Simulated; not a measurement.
# Photoemission of the MXene Cr3C2 with O ends, part 2 of 3

Wanted: the XPS lines and the band structure of the MXene Cr3C2 with O ends.

DFT, PBEsol, plane-wave PAW, default files, scalar-relativistic.

So far: The structure; Relaxation.

**3. Layer-resolved bands, DOS and potential**

This is the main run. States are solved along the surface zone's path and weighed by where they lie along the normal, since photoemission sees the top layers.

input.yaml reads:

```yaml
crystal:
  lattice:
    - [2.8401178766, 0.0, 0.0]
    - [-1.4200589383, 2.4596142309, 0.0]
    - [0.0, 0.0, 21.7]
  atoms:
    - { symbol: O, position: [0.6666666667, 0.3333333333, 0.6549449913] }
    - { symbol: Cr, position: [0.3333333333, 0.6666666667, 0.6108814104], spin: 3.0 }
    - { symbol: C, position: [0.0, 0.0, 0.5538671229] }
    - { symbol: Cr, position: [0.6666666667, 0.3333333333, 0.5], spin: 3.0 }
    - { symbol: C, position: [0.3333333333, 0.6666666667, 0.4461328771] }
    - { symbol: Cr, position: [0.0, 0.0, 0.3891185896], spin: 3.0 }
    - { symbol: O, position: [0.6666666667, 0.3333333333, 0.3450550087] }
magnetization:
  spin_polarized: true
kpoints:
  mp_grid: { grid: [18, 18, 1] }
scf:
  occupations: { method: fermi_dirac, width: 0.05 }
  n_extra_bands: 8
hamiltonian:
  xc: pbesol
  pseudopotentials: { kind: paw }
output:
  forces: true
  write_potential: true
  volumetric_format: []
  efg: { contact_densities: true }
  dos:
    projected: true
    de: 0.05
    e_range: [-30, 12]
    method: { smearing: { sigma: 0.15, scheme: gaussian } }
  eigenstates:
    kpoints:
      - [0.33333333, 0.33333333, 0.0]
      - [0.31666667, 0.31666667, 0.0]
      - [0.3, 0.3, 0.0]
      - [0.28333333, 0.28333333, 0.0]
      - [0.26666667, 0.26666667, 0.0]
      - [0.25, 0.25, 0.0]
      # [... 40 more points ...]
      - [0.36666667, 0.26666667, 0.0]
      - [0.35, 0.3, 0.0]
    e_range: [-8.0, 4.0]
    unfold:
      supercell_matrix: [[1, 0, 0], [0, 1, 0], [0, 0, 1]]
      layers:
        axis: 3
        edges: [0.160723, 0.437818, 0.437918, 0.562081, 0.562181, 0.839277]
```

Command:

```sh
dft run input.yaml --threads 8 --pin off --max-ram 12288MiB --backend cpu --events-out ev --progress --plain --runs-dir out
```

Numbers of over 12 decimals in the logs are rounded to 6 here.

What it wrote:

```text
[...]
Crystal: 7 atoms, lattice volume = 151.587 Å³
Basis set: ecut = 420 eV, 2977 PW (Γ), exchange–correlation on 40×40×300 points (8 copies of the dense FFT grid, shifted against one another)
Bands: 39, of which v1, the nominal top of the filled ones, is band 31 counted from 1 (30 counted from 0)
Symmetry: 12 space group operations
[...]
k-points: 37 of 324
[...]
Starting moments: Σ|m| = 9 μB on 3 of 7 sites
[...]
SCF iter   1: F=—  HF=-11679.410850 eV  |F-HF|=—  |Δ(HF+E_count)|=         —  Δρ=1.81e-1 (↑1.81e-1 ↓7.19e-2)  dr2=7.77e1  dr2_m=9.92e0  M=2.072 μB ∫|m|=2.408 μB  β_m=0.30  ethr=3.10e-3  ⟨swp⟩=8.2  Hψ=14585  notcnv=0
[...]
SCF iter  13: F=-11662.203357 eV  HF=-11662.203357 eV  |F-HF|=1.52e-8  |Δ(HF+E_count)|=   9.48e-9  Δρ=2.34e-6 (↑2.34e-6 ↓9.85e-7)  dr2=1.86e-8  dr2_m=8.06e-10  M=4.247 μB ∫|m|=4.991 μB  ethr=1.36e-11  ⟨swp⟩=11.9  Hψ=23029  notcnv=0
SCF 1 converged in 13 iterations: F = -11662.203357 eV  dr2 = 1.86e-8
[...]
NSCF: frozen V_eff on 48 k-points
SCF converged after 13 iterations
Magnetization: 4.2467 μB (33.1233 up, 28.8767 down)
Absolute magnetization: 4.9935 μB (∫|ρ↑−ρ↓|, with the PAW one-centre terms)
[...]
Per-site moments (μB) at R_I (Å): [(-0.024496, 0.782994), (1.539691, 0.782994), (-0.127171, 0.830665), (0.719556, 0.830665), (-0.127171, 0.830665), (1.539691, 0.782994), (-0.024496, 0.782994)]
Free energy (F): -11662.203357 eV
[...]
Internal energy: -11662.179485 eV  (E = F + TS)
E sigma→0 (E₀):  -11662.191421 eV
Entropy (-TS):   -0.023871 eV (-3.410 meV/atom)
Fermi energy:    2.326562 eV
[...]
--- Forces (eV/Å), atoms counted from 1 ---
  atom   1  O      0.00000000     0.00000000     0.00132556
  atom   2  Cr    -0.00000000     0.00000000     0.00615290
  atom   3  C     -0.00000000     0.00000000     0.00345679
  atom   4  Cr     0.00000000    -0.00000000     0.00000000
  atom   5  C      0.00000000     0.00000000    -0.00345679
  atom   6  Cr    -0.00000000    -0.00000000    -0.00615290
  atom   7  O      0.00000000    -0.00000000    -0.00132556
  max |Σ_I F_I| component: 1.62e-17 eV/Å
--- PAW observables at the nuclei: V_zz in 10²¹ V/m², potentials from the cell's mean, atoms counted from 1 ---
  atom   1  O  V_zz =    -1.800090   η = 0.0000   by run symmetry: allowed
            electrostatic potential = -615.258132 V   contact ρ = 2145.710986 e/Å³   contact ρ_s (e/Å³): all electrons +0.113608, valence +0.054756
  atom   2  Cr V_zz =    +0.260763   η = 0.0000   by run symmetry: allowed
[...]
atom   3  C  V_zz =    -0.530390   η = 0.0000   by run symmetry: allowed
[...]
atom   4  Cr V_zz =    -1.600709   η = 0.0000   by run symmetry: allowed
[...]
atom   5  C  V_zz =    -0.530390   η = 0.0000   by run symmetry: allowed
[...]
atom   6  Cr V_zz =    +0.260763   η = 0.0000   by run symmetry: allowed
[...]
atom   7  O  V_zz =    -1.800090   η = 0.0000   by run symmetry: allowed
[...]
--- Band table (eV; the first three rows and the last of 74) ---
  k-point 0 ↑: bands = [... 27 lower, 0.8265, 0.8265, 1.4149, 1.7219, 1.7219, 1.7997, 2.1537, 2.1537, ... 4 higher]
  k-point 1 ↑: bands = [... 27 lower, 0.7775, 0.8312, 1.3759, 1.6575, 1.7227, 1.7716, 2.2881, 2.3680, ... 4 higher]
  k-point 2 ↑: bands = [... 27 lower, 0.5462, 0.8327, 1.2424, 1.5613, 1.7207, 1.8842, 2.5788, 2.6434, ... 4 higher]
  k-point 36 ↓: bands = [... 27 lower, -1.1444, 3.0232, 3.0232, 3.0869, 3.4683, 3.4683, 4.2645, 4.2996, ... 4 higher]
```

Run time: 21 s. Hardware: 8 threads of Arm Neoverse N1, shared host; peak memory 0.93 GiB.

This step gave:

* free energy: -11662.2034 eV
* energy at zero smearing: -11662.1914 eV
* smearing term TS: 0.02387 eV
* Fermi energy: 2.327 eV
* magnetization: 4.247 μB
* absolute magnetization: 4.993 μB
* site moments: -0.02450, 1.540, -0.1272, 0.7196, -0.1272, 1.540, -0.02450 μB
* zero of energy: Fermi level
* share of occupied states in no projected shell: 0.0061 of the occupied states in the window
* DOS at the Fermi level: 2.955 states/eV/cell
* work function, upper face: 6.428 eV
* work function, lower face: 6.428 eV

A(k,E), total, spin up over k along the path and E. Zero: Fermi level.

Values in eV⁻¹, 12 rows by 16 columns, each cell a mean:
```
3.20 2.60 2.62 3.30 3.46 3.18 2.78 2.93 3.48 3.31 3.13 2.67 2.31 2.28 2.69 3.23
2.69 3.40 3.45 2.30 2.06 2.70 3.29 3.05 2.11 1.89 2.21 3.11 3.73 3.76 3.32 2.68
3.95 3.40 2.90 3.07 3.04 3.67 4.26 4.01 3.13 2.89 3.24 3.16 3.03 3.12 3.61 3.95
0.72 0.98 1.41 1.79 2.17 2.81 3.69 3.16 2.49 2.17 1.65 1.72 2.02 1.74 0.95 0.72
0.30 0.33 0.40 0.63 1.48 2.23 1.60 2.13 2.16 1.57 1.74 2.45 2.50 1.41 0.41 0.30
0.43 0.55 1.10 1.88 2.09 1.13 0.77 0.81 1.55 1.69 1.55 0.85 0.60 1.36 1.19 0.46
2.33 2.91 3.02 2.77 2.61 2.42 2.29 2.41 2.53 2.60 1.86 1.36 1.29 1.07 1.76 2.26
3.69 2.50 2.13 2.25 1.76 1.42 1.34 1.33 1.54 1.79 2.14 2.33 1.97 2.57 3.01 3.75
1.98 3.37 3.23 3.02 2.74 2.37 2.35 2.30 2.61 3.20 3.45 3.77 4.20 3.97 3.49 1.97
3.26 2.55 3.15 3.20 3.12 3.42 3.47 3.50 3.22 3.04 2.81 2.42 2.43 2.44 2.69 3.34
3.46 3.24 2.60 1.89 1.22 0.69 0.59 0.63 0.88 1.54 1.95 1.44 0.86 1.10 1.92 3.26
0.50 0.51 0.37 0.39 0.80 1.08 1.01 1.05 1.02 0.62 0.76 1.29 1.03 1.15 1.28 0.60
```
Columns: k along the path (Å⁻¹) from 0 to 3.49; rows upwards: E (eV) from -7.7 to 0.981.

A(k,E), total, spin dn over k along the path and E. Zero: Fermi level.

Ten even steps from '0' (0.16 eV⁻¹) to '9' (5.27 eV⁻¹), each cell a mean:
```
865445445798779865555655555678
444333444469997434454333333344
012322233346774332211111112210
000112233334743321000000011000
000000011136673222210000110000
000000001243234311122222100000
000000002230003331001112000000
000000022310001234322333200000
000000223200000212444333421000
000012343100000121111100132100
112356664333433354311100012221
456665434454345434454322212344
656543232332322322334432344456
764345543211111233434566677677
455775554433333345766788888754
346544446799999864455433344543
444346666655555566554333333454
975665543211111223544443444579
666654321000000011233311122356
122111122100000122222222222221
000000000122222110001211112200
000000000000100000000121221000
```
Columns: k along the path (Å⁻¹) from 0 to 3.49; rows upwards: E (eV) from -7.7 to 0.981.

A(k,E), top over k along the path and E. Zero: Fermi level.

Ten even steps from '_' (0.15 eV⁻¹) to '@' (3.55 eV⁻¹), each cell a mean:
```
++==------==++****##%%##**######******++====------------==++
======--====++++++++**######****++++++++++++================
::::--==------::::--==******==--::::::::::----==--====--::::
::::--======--------====**++==----::::::----==========--::::
++++==--::::------==++******++==----------------------==++++
::::::::::::::::::--====--======----------------------::::::
__________......----++==++======--::::......::::::..________
______________..::--::----------::::::::::----==::__________
____________..::::::::..____::::::::::----------==::________
__________..----::::__________..::::::::::..____..--::..____
......::--++======::............--::::..__________..----....
==++++****====----::::::::::::::------::::..........::======
****##**++==--::::::::::::::::::::----------::::::::--==****
##**++----==----::......::......::::----==++++++++******####
**++++++******++==--::::----::--==++****##%%@@@@@@%%%%##****
--==****++++++****##%%%%%%%%%%####****############****++==--
--========++++**##@@@@@@@@@@@@@@%%**++++++================--
##**++++********++++++========++++****================++**##
%%##**##**++==--::::............::----------::....::--==**%%
----==--::::::::::..__________....::::----::::::::::::------
________________....................__..::::::::::....::..__
____________________..........____________............______
```
Columns: k along the path (Å⁻¹) from 0 to 3.49; rows upwards: E (eV) from -7.7 to 0.981.

A(k,E), middle over k along the path and E. Zero: Fermi level.

Ten even steps from '_' (0.11 eV⁻¹) to '@' (4.03 eV⁻¹), each cell a mean:
```
@@%%**++++====----++**++++++****==========++++++++++++**%%@@
++++++==----==========++==++====------================++++++
----==++==--::::::--==******==--::::::....::--------====----
::::::--============++**@@**++==--::::::::::......----::::::
::........::--------==%%@@@@++----------::::....::::::..::::
____........::....::====::--==--::::::::::::::::::......____
__________......::::--......------::........::::..__________
______________..::--::::::::::::::--::::----====::__________
____________....::::::..__..::--::::----====----==::________
__________..::------..........::--::----::........::..______
______..::====++==----==++==----++--::......______......____
....::--========++++##%%##%%##++**++====--------::..........
----==--------====++**==--==++++--==--------::::----::::----
++==--::----====----::......::------::::::::....::--======++
==============--::..__________..::----::::--------==++++====
::--++++==--::::::..............::::----::----======++++--::
::==++----==--::::..............::::--==--------------++==::
**++----++==--::......__..........::--======------------++**
##++==++==--::..__________________..::::::::..........::==**
::----::..........______________........::....__......::--::
________________..................______......____....::..__
____________________..........____________..::....::::..____
```
Columns: k along the path (Å⁻¹) from 0 to 3.49; rows upwards: E (eV) from -7.7 to 0.981.

Peaks of A(k,E) at the labelled points: for each region the eleven nearest the zero at most, each over 6 % of that point's highest, less those above the energy where the solved bands run out; weight and spread sum the levels within three half widths or 0.3 eV, so near peaks share levels. Peaks of the spectral function, the first 40 of 73 rows:

```csv
point,weight on,E (eV),A (1/eV),weight near the peak,rms spread of levels (eV)
K,total,-6.26,10.67,11,0.235
K,total,-5.32,3.631,4,0.413
K,total,-4.46,8.399,9,0.247
K,total,-0.74,5.579,4,0.103
K,total,-0.12,3.236,4,0.4
K,total,0.76,8.543,9,0.262
K,top,-6.1,3.436,3.661,0.238
K,top,-5.32,1.269,1.382,0.417
K,top,-4.46,2.999,3.165,0.25
K,top,-3.78,2.381,2.373,0.248
K,top,-0.8,2.304,1.713,0.103
K,top,0.68,2.038,2.614,0.309
K,middle,-6.24,3.826,3.669,0.228
K,middle,-5.32,1.091,1.234,0.398
K,middle,-4.42,2.405,2.667,0.24
K,middle,-0.66,1.073,1.339,0.304
K,middle,-0.12,1.686,1.417,0.326
K,middle,0.8,4.624,3.77,0.175
Γ,total,-5.54,8.741,10,0.299
Γ,total,-5.24,7.406,9,0.233
Γ,total,-4.26,2.961,2,0.198
Γ,total,-3.54,5.256,5,0.22
Γ,total,-1.78,4.884,4,0.159
Γ,total,-1.52,5.163,4,0.159
Γ,total,-0.56,10.67,11,0.267
Γ,total,-0.16,9.278,12,0.375
Γ,total,0.42,7.744,11,0.42
Γ,total,0.9,7.388,8,0.278
Γ,top,-7.32,0.806,0.671,0.152
Γ,top,-5.54,3.922,4.518,0.298
Γ,top,-5.24,3.282,4.087,0.235
Γ,top,-4.28,0.956,0.669,0.198
Γ,top,-3.88,0.998,1.167,0.367
Γ,top,-1.52,2.202,1.691,0.157
Γ,top,-0.56,2.563,3.021,0.294
Γ,top,-0.16,2.894,3.538,0.38
Γ,top,0.42,2.983,3.832,0.4
Γ,top,0.88,2.57,3.357,0.308
Γ,middle,-7.32,0.756,0.658,0.152
Γ,middle,-5.6,0.914,0.962,0.295
```

The DOS has structure finer than the step of the table below, so its rows give means over 1 eV, whole bins alone (the curve runs from -21.3 to 0.775 eV). Peaks (eV: height): total -18.7: 7.53, -5.7: 6.94, -4.8: 8.21, 0.5: 6.86; Cr 3d -11.4: 0.804, -5.1: 3.17, -0.5: 5.72, 0.5: 4.96; O 2p -5.7: 2.66, -4.8: 3.84, 0.5: 0.796; C 2p -5.8: 2.04, -5.1: 1.31, -3.8: 1.31, -2.4: 1.14; C 2s -11.4: 1.76.

* holds the states left over by the projection beside any projected weight of its own. The DOS by E, zero at the Fermi level; means over each step; 7 of 8 lines; values in states/eV/cell:

```csv
E (eV),total,Cr 3d,O 2p,C 2p,C 2s,Cr 4s,Cr 4p*
-20,0.0773,0.00137,7.3e-4,6.8e-4,8.2e-5,0.0180,4.8e-4
-19,3.84,0.300,0.0431,0.0203,0.00263,0.280,0.0406
-18,0.0788,0.00840,8.3e-4,2.3e-4,1.9e-5,7.6e-4,8.9e-4
-17,0,0,0,0,0,0,0
-16,0,0,0,0,0,0,0
-15,0,0,0,0,1.9e-6,2.2e-6,0
-14,0.241,0.00628,0.00120,0.00960,0.103,0.107,0.00353
-13,0.473,0.0377,0.00273,0.0326,0.230,0.150,0.00947
-12,1.45,0.262,0.0172,0.0699,0.875,0.166,0.0350
-11,1.83,0.482,0.0141,0.0356,1.19,0.0599,0.0412
-10,4.0e-4,9.3e-5,0,3.9e-6,2.8e-4,3.8e-6,1.1e-5
-9,0,0,0,0,0,0,0
-8,0.270,0.0967,0.0459,0.107,0.00420,0.0111,0.00219
-7,2.24,0.752,0.648,0.685,0.0320,0.0761,0.0264
-6,5.62,1.71,2.20,1.42,0.0526,0.0844,0.117
-5,6.64,2.54,2.80,1.11,0.0460,0.0285,0.0830
-4,4.72,1.83,1.60,1.12,0.0311,0.0180,0.0532
-3,2.98,1.03,0.988,0.869,0.0276,0.00554,0.0444
-2,1.72,0.789,0.385,0.510,0.00955,0.00222,0.0263
-1,3.80,2.93,0.499,0.282,0.0273,0.0127,0.0374
0,4.51,3.51,0.427,0.447,0.0237,0.0358,0.0551
```

Simulated valence spectra by photon energy, shown to 13 eV, since a deeper line would dwarf them at some energies; the 100 % can be that line's tail at the edge; this run's widths, added to any smearing of the DOS itself: Gaussian 0.6 eV, Lorentzian 0.1 eV plus 0.03 an eV of depth. The intensity by binding energy, zero at the Fermi level; values in % of the maximum within 13 eV:

```csv
binding energy (eV),21.2 eV,100 eV,600 eV,1486.7 eV,5950 eV
-1.0,1.04,1.43,1.62,1.80,0.765
-0.5,2.94,4.58,5.28,5.43,1.73
0.0,20.6,35.4,41.4,41.2,11.0
0.5,47.5,84.5,98.3,97.1,24.9
1.0,41.9,67.3,75.5,74.6,19.2
1.5,27.8,39.0,42.2,41.6,10.6
2.0,26.4,25.9,25.9,25.9,7.15
2.5,40.6,33.3,31.0,31.7,9.97
3.0,48.0,41.6,38.9,41.5,15.4
3.5,63.1,57.8,55.8,61.0,24.7
4.0,72.9,69.0,66.8,73.7,31.1
4.5,85.1,83.1,76.1,81.9,32.5
5.0,99.8,99.8,90.0,93.2,32.0
5.5,92.0,86.4,78.4,83.1,32.3
6.0,85.3,74.4,66.2,72.8,34.2
6.5,58.8,51.6,46.7,52.7,28.7
7.0,35.4,30.5,29.5,35.0,21.7
7.5,17.2,14.6,15.0,18.7,12.5
8.0,7.00,6.08,6.54,8.56,6.13
8.5,2.76,2.73,3.25,4.83,3.89
9.0,1.61,1.91,2.67,4.54,4.05
9.5,1.26,1.88,3.11,5.81,5.50
10.0,1.39,2.74,5.27,10.5,10.1
10.5,3.27,7.61,16.0,32.6,31.1
11.0,5.90,18.8,40.2,81.9,78.6
11.5,-,21.8,47.5,98.8,99.7
12.0,-,13.9,31.9,69.6,76.3
12.5,-,6.97,16.7,38.4,46.8
```

Maxima picked by a test of local sharpness, so broad peaks and shoulders can be missing; peaks within 0.45 eV of a curve's cut are left out. Valence peaks, by row:

```csv
photon energy (eV),binding energy (eV),height (% of the maximum within 13 eV),main shell,its share (%)
21.2,5,100,O 2p,52.13
21.2,0.6,48.96,Cr 3d,68.47
100,18.85,39.71,O 2s,87.01
100,11.35,22.49,C 2s,51.06
100,5,100,Cr 3d,51.74
100,0.6,86.31,Cr 3d,89.58
600,18.85,155.8,O 2s,95.46
600,11.4,48.43,C 2s,68.52
600,5,90.18,Cr 3d,69.01
600,0.55,100,Cr 3d,93.6
1487,18.85,412.2,O 2s,97
1487,11.4,100,C 2s,78.41
1487,4.95,93.37,Cr 3d,62.65
1487,0.55,98.8,Cr 3d,89.55
5950,18.85,492.7,O 2s,95.79
5950,11.45,100,C 2s,76.79
5950,5.9,34.5,O 2s,27.03
5950,4.7,32.66,O 2s,33.79
5950,0.55,25.27,Cr 3d,62.49
```

(Part 2 of 3 ends here.)

[Logs are printed without paths, hosts, clocks, repeated set-up lines and the standing remarks that a program may print on its own settings, such as how far it seeks lower states.]

[Hosts, paths, dates, database ids (printed as entryN), source tags and the programs' standing remarks are cut or masked in the printed files.]

[Maps of the electrostatic potential energy from the program leave out the sawtooth potential of an applied field or a dipole correction, so their vacuum need not be flat; work functions include it.]
